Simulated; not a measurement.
# Lattice dynamics of SnCl2 monolayer (1T), part 2 of 2

Wanted: vibrations and spectra of SnCl2 monolayer (1T); the cell is already relaxed. After the zone centre comes a 3×3×1 q mesh on a 9×9×1 k mesh.

DFT PBE, scalar-relativistic, plane waves, PAW.

So far. Step 2 (Zone-centre response): Before it was imposed, the acoustic sum rule was missed by 4.3e-4 eV/Å² and the charge sum rule by 1.6e-5 e. Small misses are needed for a sound result but don't prove that mesh and cutoff are converged. The lowest optical mode is real, 35.2 cm⁻¹.

### 3. The dispersion

Stability and thermal properties need the whole zone. Linear response on a 3×3×1 q mesh gives force constants as far as a supercell of that size would, and the tensors from the zone-centre run are typed in so that the long-range dipole term is interpolated apart.

Contents of input.yaml:

```yaml
crystal:
  lattice:
    - [4.2967131704, 0.0, 0.0]
    - [-2.1483565852, 3.7210627583, 0.0]
    - [0.0, 0.0, 29.2]
  atoms:
    - { symbol: Sn, position: [0.0, 0.0, 0.3424657534] }
    - { symbol: Cl, position: [0.3333333333, 0.6666666667, 0.3934003927] }
    - { symbol: Cl, position: [0.6666666667, 0.3333333333, 0.2915311141] }
  periodic: [true, true, false]
kpoints:
  mp_grid: { grid: [9, 9, 1] }
hamiltonian:
  xc: pbe
scf:
  occupations: { method: fixed }
output:
  eigenvalues: true
phonons:
  method: dfpt
  qmesh: [3, 3, 1]
  temperatures: { t_max: 1000, t_step: 50 }
  qpath:
    path:
      - [0.0, 0.0, 0.0]
      - [0.5, 0.0, 0.0]
      - [0.33333333, 0.33333333, 0.0]
      - [0.0, 0.0, 0.0]
    npoints: 10
  isolated: true
  non_analytic_term:
    high_frequency_dielectric_tensor: [[1.7348, 0.0, 0.0], [0.0, 1.7348, 0.0], [0.0, 0.0, 1.1387]]
    born_effective_charges:
      - { species: Sn, tensor: [[4.155, 0.0, 0.0], [0.0, 4.155, 0.0], [0.0, 0.0, 0.5232]] }
      - { species: Cl, tensor: [[-2.0775, 0.0, 0.0], [0.0, -2.0775, 0.0], [0.0, 0.0, -0.2616]] }
      - { species: Cl, tensor: [[-2.0775, 0.0, 0.0], [0.0, -2.0775, 0.0], [0.0, 0.0, -0.2616]] }
    source: "zone-centre run at this cell"
```

The run is started by

```console
$ dft run input.yaml --threads 8 --pin off --max-ram 14336MiB --backend cpu --events-out ev --progress --plain --runs-dir out
```

Numbers of over 12 decimals in the logs are rounded to 6 here.

What it wrote:

```text
Warning: phonons: the dynamical matrix that this run interpolates holds no multipole term above the dipole-dipole one, and a site of this crystal is no centre of inversion, so its interpolated transverse optical and acoustic branches and sound speeds can stay off near Gamma, and the density of states and the thermodynamics with them. What a run solves at a wave vector of phonons.qpoints, Gamma apart, where the deck admits one, is free of this, and under fd what a larger phonons.supercell samples
[...]
Crystal: 3 atoms, lattice volume = 466.860 Å³
Basis set: ecut = 420 eV, 9067 PW (Γ), exchange–correlation on 60×60×400 points (8 copies of the dense FFT grid, shifted against one another)
Bands: 18, of which v1, the nominal top of the filled ones, is band 14 counted from 1 (13 counted from 0)
Symmetry: 12 space group operations
k-points: 12 of 81 (irreducible under 6 space group operations, time reversal used)
[...]
SCF iter   1: F=—  HF=-8186.150261 eV  |F-HF|=—  |Δ(HF+E_count)|=         —  Δρ=3.57e-4  dr2=2.03e-3  ethr=1.77e-3  ⟨swp⟩=6.2  Hψ=1087  notcnv=0  defer=21
[...]
SCF iter   9: F=-8186.149573 eV  HF=-8186.149573 eV  |F-HF|=1.18e-11  |Δ(HF+E_count)|=  3.91e-11  Δρ=9.32e-9  dr2=5.11e-13  ethr=1.00e-12  ⟨swp⟩=23.0  Hψ=2041  notcnv=0
SCF 1 converged in 9 iterations: F = -8186.149573 eV  dr2 = 5.11e-13
[...]
NSCF: frozen V_eff on 12 k-points
[...]
DFPT response loops at q = (0, 0, 0) (fractional): preconditioner auto → none (the input reference at scf.mixing.eps_inf says where Resta's filter doesn't serve); β = 0.50; Broyden in place of MSR1
[...]
SCF converged after 9 iterations
Free energy (F): -8186.149573 eV
[...]
Internal energy: -8186.149573 eV  (E = F + TS)
E sigma→0 (E₀):  -8186.149573 eV
Fermi energy:    -6.780967 eV
[...]
--- Band table (eV; the first three rows and the last of 12) ---
  k-point 0: bands = [... 10 lower, -8.7161, -8.7161, -8.4429, -7.5672, -4.4053, -2.7212, -2.7212, -0.5108]
  k-point 1: bands = [... 10 lower, -8.7877, -8.6279, -8.4350, -7.3679, -4.1355, -2.8525, -2.6112, -0.3187]
  k-point 2: bands = [... 10 lower, -8.9765, -8.5848, -8.4376, -7.1192, -3.7019, -2.7835, -2.3562, 0.0205]
  k-point 11: bands = [... 10 lower, -9.5790, -8.5198, -8.5198, -6.7810, -2.3281, -2.3281, -2.1789, 1.2068]
--- Phonons (Γ-DFPT): 6 representative perturbations + reference (Σ response iterations 24) ---
  ASR residual: 4.461e-5 → 0.000e0 eV/Å²; symmetrization residual: 2.617e-5 eV/Å²
[...]
ASR residual per site (eV/Å²): 4.46e-5 2.01e-5 7.41e-6
  Γ frequencies (cm⁻¹): 0.00 0.00 0.00 35.22 35.22 137.49 137.49 164.67 194.90
--- Phonons (arbitrary-q DFPT): 3 irreducible q on the 3×3×1 mesh ---
  q = [0.0000, 0.0000, 0.0000] (star 1, of the zone-centre solve; hermiticity 8.44e-6, symmetrization 6.02e-12, taken by the last average 9.78e-7): -0.00 0.00 0.00 35.22 35.22 137.49 137.49 164.67 194.90
  q = [0.0000, 0.3333, 0.0000] (star 6, 9 solved perturbations on 45 of 81 k-point pairs; hermiticity 5.41e-6, symmetrization 4.83e-10, taken by the last average 8.69e-7): -38.64 -28.01 44.63 62.46 73.18 126.85 150.19 163.34 190.45
  q = [0.3333, 0.3333, 0.0000] (star 2, 6 solved perturbations in 192 linear systems a pass and spin channel, the states on 45 of 81 k-point pairs; hermiticity 1.18e-5, symmetrization 1.23e-6, taken by the last average 2.74e-6): -69.95 46.86 78.73 78.73 88.72 88.72 147.68 147.68 178.30
  sum rule: each row above includes the acoustic sum rule's correction from the zone centre's row sums; it moved no ω² by more than (0.39 cm⁻¹)²
  mesh force constants: q→R imaginary residual 0.00e0; ASR residual 4.461e-5 → 0.000e0 eV/Å²; symmetrization residual 1.332e-15 eV/Å²
  interpolated dispersion: 31 rows × 9 modes
  density of states and harmonic sums: on the 18×18×1 q-mesh, interpolated from the force constants of a 3×3×1 supercell (with the dipole–dipole term of supplied tensors)
  largest difference from the sums on the solved wave vectors: F 2.67e-1 eV, S 3.47e-4 and C_V 8.00e-5 eV/K
  zero-point energy: 0.052337 eV/cell   skipped modes (ω ≤ 0): 37, of them read as no rigid motion or as one in doubt: 34 (9.506e-1 modes/cell left out, lowest -75.10 cm⁻¹)   left out of the sums: 1.07e-1 of the cell's modes: C_V's classical limit lies that fraction below 3 k_B per atom; for a crystal, a wire or a layer, F and S can be off by more, and a phonons.interpolated_qmesh denser along its periods is the remedy for the sampling
```

The job ended after 95 s (8 threads of Arm Neoverse V2, shared host; peak memory 1.9 GiB).

Numbers from this step:

```
sum-rule residual before enforcement                    : 4.46e-5 eV/Å²
lowest frequency on the path                            : -75.10 cm⁻¹
highest frequency on the path or at a solved wavevector : 194.9 cm⁻¹
lowest mode on the q mesh (acoustic modes at Γ apart)   : -69.95 cm⁻¹
```

Frequencies (cm⁻¹) solved at each irreducible wavevector; negative means imaginary. Frequencies by wavevector, by row:

```
q in reciprocal lattice units  star  mode 1  mode 2  mode 3  mode 4  mode 5  mode 6  mode 7  mode 8  mode 9
                        0 0 0     1       0       0       0    35.2    35.2   137.5   137.5   164.7   194.9
                   0 0.3333 0     6   -38.6     -28    44.6    62.5    73.2   126.8   150.2   163.3   190.4
              0.3333 0.3333 0     2     -70    46.9    78.7    78.7    88.7    88.7   147.7   147.7   178.3
```

Interpolated from a 3×3×1 q mesh, with the LO-TO term (at Γ the limit along the path; where Γ stands inside the path, tables give the limit on arrival). Phonon branches along the path, in cm⁻¹:

```
  point  branch 1  branch 2  branch 3  branch 4  branch 5  branch 6  branch 7  branch 8  branch 9
      Γ         0         0         0        35        35       138       138       165       195
halfway        18        25        36        51        94       129       160       165       191
      M       -75       -66        45        54        90       126       137       173       193
halfway       -71        34        46        60        88       112       139       164       185
      K       -70        47        79        79        89        89       148       148       178
halfway        21        35        53        61        87       113       160       161       186
      Γ         0         0         0        35        35       138       138       165       195
```

The phonon branches as a text plot (rows in cm⁻¹):

```
    189 |***************************                *************
    178 |   ******          ***     ****************     ****
    167 |*******************   *****                *************
    156 | **      ****              *****  **************    ***
    144 |             ****         ***************
    133 |***********      *********                        ******
    122 |     **    ***************                   *****
    111 |       **                 **             ****
     99 |         **                 ***     *****    ***
     88 |               ***********************     **
     77 |           ****              **************
     66 |           **             ***       **     **
     54 |         **  ************* *          *******
     43 |       **  ****  **************************  *******
     32 |***********               *                *******  ****
     21 |   ********                                **   ****
      9 | ****      **                                       ***
     -2 |*                                                      *
    -13 |
    -24 |           **            *               **
    -36 |             **
    -47 |             **        **             ***
    -58 |               ****  **             **
    -69 |                 *******************
         Γ                   M           K                      Γ
```

Tetrahedra on a 18×18×1 mesh, mean over bins of 5 cm-1. Interpolated from a 3×3×1 q mesh. The phonon density of states by wavenumber; read off at these points:

wavenumber (cm⁻¹), phonon density of states (1/cm⁻¹/cell) and a bar:
```
      -78      0.000 
      -62      0.021 #####
      -52      0.015 ###
      -38      0.011 ##
      -28      0.008 ##
      -12      0.006 #
        2      0.008 ##
       12      0.019 ####
       28      0.041 #########
       42      0.050 ###########
       48      0.107 ########################
       52      0.062 ##############
       68      0.025 ######
       78      0.043 ##########
       88      0.054 ############
       92      0.009 ##
      108      0.022 #####
      118      0.031 #######
      132      0.023 #####
      142      0.055 ############
      148      0.030 #######
      158      0.042 ##########
      162      0.132 ##############################
      172      0.024 #####
      182      0.054 ############
      188      0.094 ######################
      198      0.000
```

The partial phonon density of states has structure finer than the step of the table below, so its rows give means over 5 cm⁻¹, whole bins alone (the curve runs from -80.5 to 215 cm⁻¹). Peaks (cm⁻¹: height): Cl -67.5: 0.0367, 51.4: 0.0350, 114.5: 0.0438, 123.8: 0.0592, 138.6: 0.0513, 160.9: 0.0996, 185.1: 0.0421; Sn 21.6: 0.0337, 45.8: 0.0828, 86.6: 0.0216, 160.9: 0.0203.

Phonopy on the run's constants, 15x15x1 mesh, Gaussian sigma 2.1 cm-1. Interpolated from a 3×3×1 q mesh. Partial phonon density of states against wavenumber; means over each step; values in 1/cm⁻¹/cell:

```
wavenumber (cm⁻¹)       Cl       Sn
              -75  0.00297   1.6e-4
              -70   0.0266  0.00176
              -65   0.0290  0.00230
              -60   0.0184  0.00363
              -55   0.0174  0.00443
              -50   0.0101  0.00135
              -45  0.00906  0.00164
              -40  0.00528  0.00292
              -35  0.00927  0.00429
              -30  0.00997  0.00356
              -25  0.00889  0.00376
              -20  0.00104   4.8e-4
              -15  0.00462  0.00244
              -10  0.00197  0.00105
               -5   2.8e-4   4.5e-4
                0  0.00198  0.00352
                5  0.00126  0.00221
               10  0.00652  0.00973
               15   0.0131   0.0170
               20   0.0200   0.0300
               25   0.0123   0.0226
               30  0.00445   0.0187
               35   0.0105   0.0261
               40   0.0260   0.0335
               45   0.0297   0.0712
               50   0.0320   0.0496
               55   0.0263   0.0373
               60   0.0206   0.0237
               65   0.0127   0.0151
               70   0.0139   0.0104
               75   0.0201   0.0122
               80   0.0203   0.0126
               85   0.0273   0.0186
               90   0.0260   0.0184
               95   0.0252   0.0112
              100   0.0175  0.00377
              105   0.0246  0.00327
              110   0.0135  0.00125
              115   0.0355  0.00237
              120   0.0329  0.00185
              125   0.0507  0.00203
              130   0.0221   3.7e-4
              135   0.0360  0.00105
              140   0.0502  0.00387
              145   0.0379  0.00488
              150   0.0227  0.00426
              155   0.0341  0.00919
              160   0.0794   0.0170
              165   0.0536   0.0141
              170   0.0230   0.0137
              175   0.0224   0.0124
              180   0.0286  0.00706
              185   0.0385  0.00743
              190   0.0305  0.00640
              195   0.0276  0.00452
              200   0.0128  0.00132
              205   6.2e-4   5.2e-5
              210        0        0
```

Symmetry leaves 3 wavevectors to solve. The lowest mode among them, the acoustic zeros apart, lies at q = (0.333, 0.333, 0) and is imaginary, 70.0i cm⁻¹, so the energy falls along it. Between them the interpolated path dips to 75i cm⁻¹.

### 4. Isotope substitution, element Cl, natural mass 35.45 amu

An isotope changes the mass and not the force constants, so no new electronic calculation is needed; the shifts show which modes move this element.

The same force constants with the mass of Cl changed from 35.450 to 36.966 u (phonopy, no LO-TO term). Both lists are sorted by frequency; levels can cross, so a row need not hold one and the same mode. Modes under 3 cm⁻¹ are left out. Isotope shifts, by row:

```
              q  rank  natural mass (cm⁻¹)  changed mass (cm⁻¹)
          0 0 0     4                35.22                34.77
          0 0 0     5                35.22                34.77
          0 0 0     6                137.5                134.6
          0 0 0     7                137.5                134.6
          0 0 0     8                164.7                161.3
          0 0 0     9                194.9                192.4
     0 0.3333 0     1               -38.64               -38.16
     0 0.3333 0     2               -28.01                -27.6
     0 0.3333 0     3                44.63                44.25
     0 0.3333 0     4                62.46                61.98
     0 0.3333 0     5                73.18                72.38
     0 0.3333 0     6                126.8                124.2
     0 0.3333 0     7                150.2                147.5
     0 0.3333 0     8                163.3                160.6
     0 0.3333 0     9                190.4                187.6
0.3333 0.3333 0     1               -69.95                -68.5
0.3333 0.3333 0     2                46.86                46.86
0.3333 0.3333 0     3                78.73                77.92
0.3333 0.3333 0     4                78.73                77.92
0.3333 0.3333 0     5                88.72                87.35
0.3333 0.3333 0     6                88.72                87.35
0.3333 0.3333 0     7                147.7                145.3
0.3333 0.3333 0     8                147.7                145.3
0.3333 0.3333 0     9                178.3                174.6
```

A mode of this element alone would shift by -2.07 %. The highest zone-centre frequency without the field goes from 194.9 to 192.4 cm⁻¹ (-1.3 %). The product of the frequency ratios over all optical modes at Γ is 0.903; the product rule, (m/m′)^(3k/2) (M′/M)^(3/2) with k = 2 such atoms and M the mass of the cell, gives 0.903.

### 5. Another isotope, element Sn, natural mass 118.71 amu

The same for Sn, from 118.71 to 123.91 u.

The same force constants with the mass of Sn changed from 118.710 to 123.905 u (phonopy, no LO-TO term). Both lists are sorted by frequency; levels can cross, so a row need not hold one and the same mode. Modes under 3 cm⁻¹ are left out. Isotope shifts, by row:

```
              q  rank  natural mass (cm⁻¹)  changed mass (cm⁻¹)
          0 0 0     4                35.22                34.95
          0 0 0     5                35.22                34.95
          0 0 0     6                137.5                137.5
          0 0 0     7                137.5                137.5
          0 0 0     8                164.7                164.7
          0 0 0     9                194.9                193.4
     0 0.3333 0     1               -38.64               -38.31
     0 0.3333 0     2               -28.01               -27.83
     0 0.3333 0     3                44.63                44.07
     0 0.3333 0     4                62.46                61.62
     0 0.3333 0     5                73.18                72.42
     0 0.3333 0     6                126.8                126.8
     0 0.3333 0     7                150.2                149.8
     0 0.3333 0     8                163.3                162.6
     0 0.3333 0     9                190.4                189.4
0.3333 0.3333 0     1               -69.95               -69.95
0.3333 0.3333 0     2                46.86                45.87
0.3333 0.3333 0     3                78.73                77.79
0.3333 0.3333 0     4                78.73                77.79
0.3333 0.3333 0     5                88.72                88.32
0.3333 0.3333 0     6                88.72                88.32
0.3333 0.3333 0     7                147.7                  147
0.3333 0.3333 0     8                147.7                  147
0.3333 0.3333 0     9                178.3                178.3
```

A mode of this element alone would shift by -2.12 %. The highest zone-centre frequency without the field goes from 194.9 to 193.4 cm⁻¹ (-0.8 %). The product of the frequency ratios over all optical modes at Γ is 0.977; the product rule, (m/m′)^(3k/2) (M′/M)^(3/2) with k = 1 such atoms and M the mass of the cell, gives 0.977.

### 6. What came out

```json
{
  "space group (within 0.01 Å)": "P-3m1",
  "area per atom": "5.33 Å²",
  "gap on the k-mesh": "2.38 eV",
  "highest optical mode at the zone centre (no LO-TO term)": "195 cm⁻¹",
  "lowest optical zone-centre mode": "35.2 cm⁻¹",
  "largest Born charge (third of the trace)": "2.94 e",
  "lowest mode on the q mesh (acoustic modes at Γ apart)": "-70.0 cm⁻¹",
  "highest frequency on the path or at a solved wavevector": "195 cm⁻¹",
  "imaginary modes on the 3×3×1 q mesh": "yes"
}
```

**Reading.** Modes are clearly imaginary (beyond 10i cm⁻¹) at 2 of the 3 irreducible wavevectors, most at q = (0.333, 0.333, 0) (70.0i cm⁻¹), so this structure is not a minimum of the energy. Without the field, the optical modes at Γ span 35 to 195 cm⁻¹. The strongest infrared line is at 35 cm⁻¹. Averaged over orientations, the strongest Raman line at 532 nm and 300 K is at 138 cm⁻¹. In a sheet or slab the interpolated bending branch near Γ is rough, since the rotational sum rule isn't imposed. Dielectric tensors refer to the cell with its vacuum. Spin-orbit coupling is left out, which can matter for the heavy elements here. The starting cell was built on a prototype and not taken from a measurement. These are harmonic frequencies at zero temperature: anharmonic shifts, linewidths and thermal expansion are left out.

[Logs are printed without paths, hosts, clocks, repeated set-up lines and the standing remarks that a program may print on its own settings, such as how far it seeks lower states.]

[Hosts, paths, dates, database ids (printed as entryN), source tags and the programs' standing remarks are cut or masked in the printed files.]
